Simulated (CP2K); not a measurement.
# Near-edge X-ray absorption of fumaronitrile by TDDFT

Aim: the absorption lines of gas-phase fumaronitrile (C K edge), atom by atom, and how they depend on functional, basis and the core-level correction.

Main program and level: CP2K 2026.2; linear-response TDDFT with core-valence separation, all-electron GAPW.

Report form: the programs' logs are mostly left out.

## 1. Set-up

Bond lengths: N1–C2 1.159 Å, C2–C3 1.419 Å, C3–C4 1.340 Å, C4–C5 1.419 Å, C5–N6 1.159 Å, C3–H7 1.086 Å, C4–H8 1.086 Å. Angles: N1–C2–C3 179.4°, C2–C3–C4 121.6°, C2–C3–H7 117.0°, C4–C3–H7 121.4°, C3–C4–C5 121.6°, C3–C4–H8 121.4°, C5–C4–H8 117.0°, C4–C5–N6 179.4°.

## 2. Geometry

The start structure is a rough guess, built from the bonding pattern.

Contents of run.inp:

```
&GLOBAL
  PROJECT mol
  RUN_TYPE GEO_OPT
  PRINT_LEVEL LOW
  PREFERRED_DIAG_LIBRARY SCALAPACK
&END GLOBAL
&MOTION
  &GEO_OPT
    OPTIMIZER BFGS
    MAX_ITER 60
    MAX_FORCE 6.0E-4
    MAX_DR 6.0E-3
    RMS_DR 3.0E-3
  &END GEO_OPT
&END MOTION
&FORCE_EVAL
  &DFT
    BASIS_SET_FILE_NAME BASIS_MOLOPT_UZH
    POTENTIAL_FILE_NAME POTENTIAL_UZH
    CHARGE 0
    &MGRID
      CUTOFF 320
      REL_CUTOFF 40
    &END MGRID
    &SCF
      EPS_SCF 1.0E-6
      MAX_SCF 60
    &END SCF
    &XC
      &XC_FUNCTIONAL PBE
      &END XC_FUNCTIONAL
    &END XC
  &END DFT
  &SUBSYS
    &CELL
      ABC 13 13 13
      PERIODIC XYZ
    &END CELL
    &TOPOLOGY
      &CENTER_COORDINATES
      &END CENTER_COORDINATES
    &END TOPOLOGY
    &COORD
      N     2.934600    0.507700   -0.144200
      C     1.850900    0.163300    0.079200
      C     0.518900   -0.249700    0.342400
      C    -0.518900    0.249700   -0.342400
      C    -1.850900   -0.163300   -0.079200
      N    -2.934600   -0.507700    0.144200
      H     0.378100   -0.989300    1.124600
      H    -0.378100    0.989300   -1.124600
    &END COORD
    &KIND N
      BASIS_SET TZV2P-MOLOPT-PBE-GTH-q5
      POTENTIAL GTH-PBE-q5
    &END KIND
    &KIND C
      BASIS_SET TZV2P-MOLOPT-PBE-GTH-q4
      POTENTIAL GTH-PBE-q4
    &END KIND
    &KIND H
      BASIS_SET TZV2P-MOLOPT-PBE-GTH-q1
      POTENTIAL GTH-PBE-q1
    &END KIND
  &END SUBSYS
&END FORCE_EVAL
```

The run is started by

```console
$ OMP_NUM_THREADS=2 cp2k.psmp -i run.inp -o run.out
```

The job ended after 4.3 min (2 threads of Arm Neoverse V1, shared host; peak memory 1.2 GiB).

The optimisation converged. Bond lengths (Å): N1–C2 1.169, C2–C3 1.422, C3–C4 1.354, C4–C5 1.422, C5–N6 1.169, C–H 1.091.

## 3. C K edge, PBEh(45%), aug-cc-pVDZ

One atom of each bonding pattern is excited: C2 (bonded to C and N), counted 2 times and C3 (bonded to 2 C and H), counted 2 times.

Contents of run.inp:

```
&GLOBAL
  PROJECT mol
  RUN_TYPE ENERGY
  PRINT_LEVEL LOW
  PREFERRED_DIAG_LIBRARY SCALAPACK
&END GLOBAL
&FORCE_EVAL
  &DFT
    BASIS_SET_FILE_NAME EMSL_BASIS_SETS
    POTENTIAL_FILE_NAME POTENTIAL
    AUTO_BASIS RI_XAS MEDIUM
    CHARGE 0
    &MGRID
      CUTOFF 300
      REL_CUTOFF 50
      NGRIDS 5
    &END MGRID
    &QS
      METHOD GAPW
    &END QS
    &POISSON
      PERIODIC NONE
      PSOLVER WAVELET
    &END POISSON
    &SCF
      SCF_GUESS ATOMIC
      EPS_SCF 1.0E-07
      MAX_SCF 60
    &END SCF
    &XC
      &XC_FUNCTIONAL
        &HYB_GGA_XC_PBEH
          _BETA 0.45
        &END HYB_GGA_XC_PBEH
      &END XC_FUNCTIONAL
      &HF
        FRACTION 0.45
        &MEMORY
          MAX_MEMORY 3600
        &END MEMORY
      &END HF
    &END XC
    &XAS_TDP
      &DONOR_STATES
        DEFINE_EXCITED BY_INDEX
        ATOM_LIST 2 3
        STATE_TYPES 1s 1s
        N_SEARCH 6
        LOCALIZE
      &END DONOR_STATES
      TAMM_DANCOFF T
      N_EXCITED 30
      GRID C 150 200
      &KERNEL
        RI_REGION 3
        &XC_FUNCTIONAL
          &HYB_GGA_XC_PBEH
            _BETA 0.45
          &END HYB_GGA_XC_PBEH
        &END XC_FUNCTIONAL
        &EXACT_EXCHANGE
          FRACTION 0.45
        &END EXACT_EXCHANGE
      &END KERNEL
    &END XAS_TDP
    &LOCALIZE
    &END LOCALIZE
  &END DFT
  &SUBSYS
    &CELL
      ABC 14 14 14
      PERIODIC NONE
    &END CELL
    &TOPOLOGY
      &CENTER_COORDINATES
      &END CENTER_COORDINATES
    &END TOPOLOGY
    &COORD
      N     2.966510    0.537879   -0.180643
      C     1.866681    0.203036    0.029859
      C     0.545664   -0.233133    0.326191
      C    -0.545664    0.233134   -0.326191
      C    -1.866681   -0.203036   -0.029859
      N    -2.966510   -0.537879    0.180643
      H     0.445609   -0.975562    1.119656
      H    -0.445609    0.975562   -1.119656
    &END COORD
    &KIND N
      BASIS_SET aug-cc-pVDZ
      POTENTIAL ALL
    &END KIND
    &KIND C
      BASIS_SET aug-cc-pVDZ
      POTENTIAL ALL
    &END KIND
    &KIND H
      BASIS_SET aug-cc-pVDZ
      POTENTIAL ALL
    &END KIND
  &END SUBSYS
&END FORCE_EVAL
```

It took 71 s on 2 threads; peak memory 1.9 GiB; 2 min of CPU time.

156 basis functions. The leading line of an atom is its first one with 35 % of the strongest within 2.5 eV of its lowest line over the strength cut. The first lines with a strength over 0.0015, states within 0.01 eV together:

| atom | energy (eV) | states | strength, one atom |
| --- | --- | --- | --- |
| C2 (bonded to C and N), 2 alike | 281.53 | 1 | 0.0219 |
|  | 282.46 | 1 | 0.0551 |
|  | 285.04 | 1 | 0.0434 |
|  | 285.69 | 1 | 0.0019 |
|  | 287.16 | 1 | 0.0020 |
|  | 288.42 | 1 | 0.0028 |
|  | 288.75 | 1 | 0.0023 |
| C3 (bonded to 2 C and H), 2 alike | 280.96 | 1 | 0.0462 |
|  | 285.52 | 1 | 0.0059 |
|  | 286.44 | 1 | 0.0023 |
|  | 286.72 | 1 | 0.0129 |
|  | 287.23 | 1 | 0.0151 |
|  | 287.37 | 1 | 0.0047 |
|  | 287.85 | 1 | 0.0086 |

On this uncorrected scale the thresholds (GW2X ionisation energy less its shift, from the run below) lie at C2 288.1 and C3 288.8 eV; lines above them are discretised continuum.

Broadened with Gaussians of full width 0.5 eV, alike atoms added (oscillator strength per eV; rows of zeros left out):

| E (eV) | sum | C2 | C3 |
| --- | --- | --- | --- |
| 280.25 | 0.001 | 0.000 | 0.001 |
| 280.50 | 0.017 | 0.000 | 0.017 |
| 280.75 | 0.106 | 0.000 | 0.105 |
| 281.00 | 0.174 | 0.004 | 0.170 |
| 281.25 | 0.104 | 0.035 | 0.069 |
| 281.50 | 0.088 | 0.081 | 0.007 |
| 281.75 | 0.049 | 0.048 | 0.000 |
| 282.00 | 0.027 | 0.027 | 0.000 |
| 282.25 | 0.126 | 0.126 | 0.000 |
| 282.50 | 0.203 | 0.203 | 0.000 |
| 282.75 | 0.083 | 0.083 | 0.000 |
| 283.00 | 0.009 | 0.009 | 0.000 |
| 284.50 | 0.006 | 0.006 | 0.000 |
| 284.75 | 0.064 | 0.064 | 0.000 |
| 285.00 | 0.160 | 0.159 | 0.001 |
| 285.25 | 0.112 | 0.102 | 0.010 |
| 285.50 | 0.043 | 0.021 | 0.022 |
| 285.75 | 0.020 | 0.007 | 0.012 |
| 286.00 | 0.005 | 0.002 | 0.003 |
| 286.25 | 0.011 | 0.001 | 0.010 |
| 286.50 | 0.039 | 0.002 | 0.037 |
| 286.75 | 0.059 | 0.004 | 0.056 |
| 287.00 | 0.063 | 0.008 | 0.056 |
| 287.25 | 0.086 | 0.012 | 0.074 |
| 287.50 | 0.057 | 0.008 | 0.049 |
| 287.75 | 0.041 | 0.003 | 0.038 |
| 288.00 | 0.035 | 0.004 | 0.031 |
| 288.25 | 0.034 | 0.012 | 0.022 |
| 288.50 | 0.053 | 0.017 | 0.036 |
| 288.75 | 0.073 | 0.017 | 0.056 |
| 289.00 | 0.075 | 0.014 | 0.062 |
| 289.25 | 0.053 | 0.008 | 0.045 |
| 289.50 | 0.062 | 0.016 | 0.045 |
| 289.75 | 0.063 | 0.019 | 0.043 |
| 290.00 | 0.046 | 0.008 | 0.038 |
| 290.25 | 0.024 | 0.003 | 0.021 |
| 290.50 | 0.007 | 0.002 | 0.005 |
| 290.75 | 0.011 | 0.009 | 0.002 |
| 291.00 | 0.028 | 0.025 | 0.003 |
| 291.25 | 0.036 | 0.028 | 0.008 |
| 291.50 | 0.037 | 0.018 | 0.019 |
| 291.75 | 0.023 | 0.007 | 0.016 |
| 292.00 | 0.027 | 0.006 | 0.021 |
| 292.25 | 0.048 | 0.009 | 0.039 |
| 292.50 | 0.033 | 0.009 | 0.024 |
| 292.75 | 0.016 | 0.006 | 0.010 |
| 293.00 | 0.013 | 0.005 | 0.008 |

## 4. GW2X correction, C K edge

Changed: GW2X switched on. The orbitals of the earlier run with this functional and basis are copied in, so most of the SCF is skipped.

Edit run.inp of step 3 so:

```diff
@@ -25,3 +25,3 @@
     &SCF
-      SCF_GUESS ATOMIC
+      SCF_GUESS RESTART
       EPS_SCF 1.0E-07
@@ -64,2 +64,4 @@
       &END KERNEL
+      &GW2X
+      &END GW2X
     &END XAS_TDP
```

The job ended after 22 s (2 threads; peak memory 1.9 GiB; 37 s of CPU time).

The closing ENERGY line (-261.506 Ha) differs from the SCF total energy (-262.792 Ha); it is printed after the GW2X step and isn't used here.

Against PBEh(45%) in aug-cc-pVDZ, the leading lines move by +6.57 eV (C2, to 288.10) and +5.83 eV (C3, to 286.79).

| atom | GW2X shift (eV) | core ionisation energy (eV) | leading line (eV) | term value (eV) |
| --- | --- | --- | --- | --- |
| C2 | 6.57 | 294.71 | 288.10 | 6.61 |
| C3 | 5.83 | 294.66 | 286.79 | 7.87 |

## 5. Another functional, C K edge

Changed: functional from PBEh(45%) to PBE.

Edit run.inp of step 3 so:

```diff
@@ -31,12 +31,5 @@
       &XC_FUNCTIONAL
-        &HYB_GGA_XC_PBEH
-          _BETA 0.45
-        &END HYB_GGA_XC_PBEH
+        &PBE
+        &END PBE
       &END XC_FUNCTIONAL
-      &HF
-        FRACTION 0.45
-        &MEMORY
-          MAX_MEMORY 3600
-        &END MEMORY
-      &END HF
     &END XC
@@ -56,9 +49,5 @@
         &XC_FUNCTIONAL
-          &HYB_GGA_XC_PBEH
-            _BETA 0.45
-          &END HYB_GGA_XC_PBEH
+          &PBE
+          &END PBE
         &END XC_FUNCTIONAL
-        &EXACT_EXCHANGE
-          FRACTION 0.45
-        &END EXACT_EXCHANGE
       &END KERNEL
```

The job ended after 60 s (2 threads; peak memory 1.4 GiB; 95 s of CPU time).

Against PBEh(45%) in aug-cc-pVDZ, the leading lines move by -14.27 eV (C2, to 267.26) and -12.96 eV (C3, to 268.00); the strength of C2's goes from 0.0219 to 0.0021, so the two may not be the same state. The next line of C2 over the strength cut lies 2.62 eV higher, against 0.93.

## 6. Another basis, C K edge

Changed: basis from aug-cc-pVDZ to 6-31G*.

Edit run.inp of step 3 so:

```diff
@@ -88,3 +88,3 @@
     &KIND N
-      BASIS_SET aug-cc-pVDZ
+      BASIS_SET 6-31G*
       POTENTIAL ALL
@@ -92,3 +92,3 @@
     &KIND C
-      BASIS_SET aug-cc-pVDZ
+      BASIS_SET 6-31G*
       POTENTIAL ALL
@@ -96,3 +96,3 @@
     &KIND H
-      BASIS_SET aug-cc-pVDZ
+      BASIS_SET 6-31G*
       POTENTIAL ALL
```

Run time: 42 s. Hardware: 2 threads; peak memory 1.5 GiB.

Against PBEh(45%) in aug-cc-pVDZ, the leading lines move by +0.03 eV (C2, to 281.56) and -0.02 eV (C3, to 280.94).

| atom | energy (eV) | states | strength, one atom |
| --- | --- | --- | --- |
| C2 (bonded to C and N), 2 alike | 281.56 | 1 | 0.0215 |
|  | 282.48 | 1 | 0.0547 |
|  | 285.22 | 1 | 0.0439 |
|  | 286.57 | 1 | 0.0050 |
| C3 (bonded to 2 C and H), 2 alike | 280.94 | 1 | 0.0455 |
|  | 285.66 | 1 | 0.0049 |
|  | 286.75 | 1 | 0.0025 |
|  | 287.55 | 1 | 0.0153 |

## 7. Scalar relativity, C K edge

Changed: relativity from none to ZORA.

Edit run.inp of step 3 so:

```diff
@@ -29,2 +29,7 @@
     &END SCF
+    &RELATIVISTIC
+      METHOD ZORA
+      ZORA_TYPE MP
+      TRANSFORMATION ATOM
+    &END RELATIVISTIC
     &XC
```

Wall time 70 s (2 threads); peak memory 1.9 GiB.

Against PBEh(45%) in aug-cc-pVDZ, the leading lines move by +0.30 eV (C2, to 281.83) and +0.25 eV (C3, to 281.21).

## 8. Another input, C K edge

In this try the input is made faulty on purpose, to show what that does.

Edit run.inp of step 3 so:

```diff
@@ -70,3 +70,3 @@
     &CELL
-      ABC 14 14 14
+      ABC 8 8 8
       PERIODIC NONE
```

Elapsed: 50 s, on 2 threads; peak memory 1.1 GiB; 91 s of CPU time.

The input has a fault: the box is far too small for the diffuse states. Against PBEh(45%) in aug-cc-pVDZ, the leading lines move by -1.32 eV (C2, to 280.21) and -0.05 eV (C3, to 280.91); the strength of C2's goes from 0.0219 to 0.0170. The next line of C2 over the strength cut lies 1.33 eV higher, against 0.93.

| atom | energy (eV) | states | strength, one atom |
| --- | --- | --- | --- |
| C2 (bonded to C and N), 2 alike | 280.21 | 1 | 0.0170 |
|  | 281.54 | 1 | 0.0049 |
|  | 281.94 | 1 | 0.0190 |
|  | 283.00 | 1 | 0.0428 |
| C3 (bonded to 2 C and H), 2 alike | 280.91 | 1 | 0.0427 |
|  | 281.87 | 1 | 0.0036 |
|  | 285.61 | 1 | 0.0055 |
|  | 286.54 | 1 | 0.0017 |

## 9. The C K edge level by level

| level | exact exchange (%) | C2 (eV) | C3 (eV) |
| --- | --- | --- | --- |
| PBE | 0 | 267.26 | 268.00 |
| PBEh(45%) | 45 | 281.53 | 280.96 |
| PBEh(45%) + GW2X | 45 | 288.10 | 286.79 |

Leading lines.

## 10. What came out

```yaml
c_1s_ionisation_energy_pbeh_45_gw2x: C2 294.71 and C3 294.66 eV
c_k_edge_leading_lines_pbeh_45_gw2x: C2 288.10 eV and C3 286.79 eV
```

**Reading.** ZORA raises the C K line by 0.30 eV in this basis. At the C K edge the leading line of C2 moves from 267.3 eV (PBE) to 281.5 eV (PBEh(45%)); with GW2X it lies at 288.1 eV (PBEh(45%)). At PBEh(45%) + GW2X the leading lines run from C3 (bonded to 2 C and H) to C2 (bonded to C and N) over 1.31 eV. Lines are vertical, at one geometry, with no vibrational structure. GW2X ionisation energies and lines can be off by 1 to 2 eV either way, and a good line position may hide errors that cancel. These values hold no scalar relativity, about 0.1 eV for C 1s. Rydberg lines, and the discretised continuum above threshold, depend on the basis and the box.

[Logs are printed without paths, hosts, clocks, repeated set-up lines and the standing remarks that a program may print on its own settings, such as how far it seeks lower states.]

[Hosts, paths, dates, database ids (printed as entryN), source tags and the programs' standing remarks are cut or masked in the printed files.]
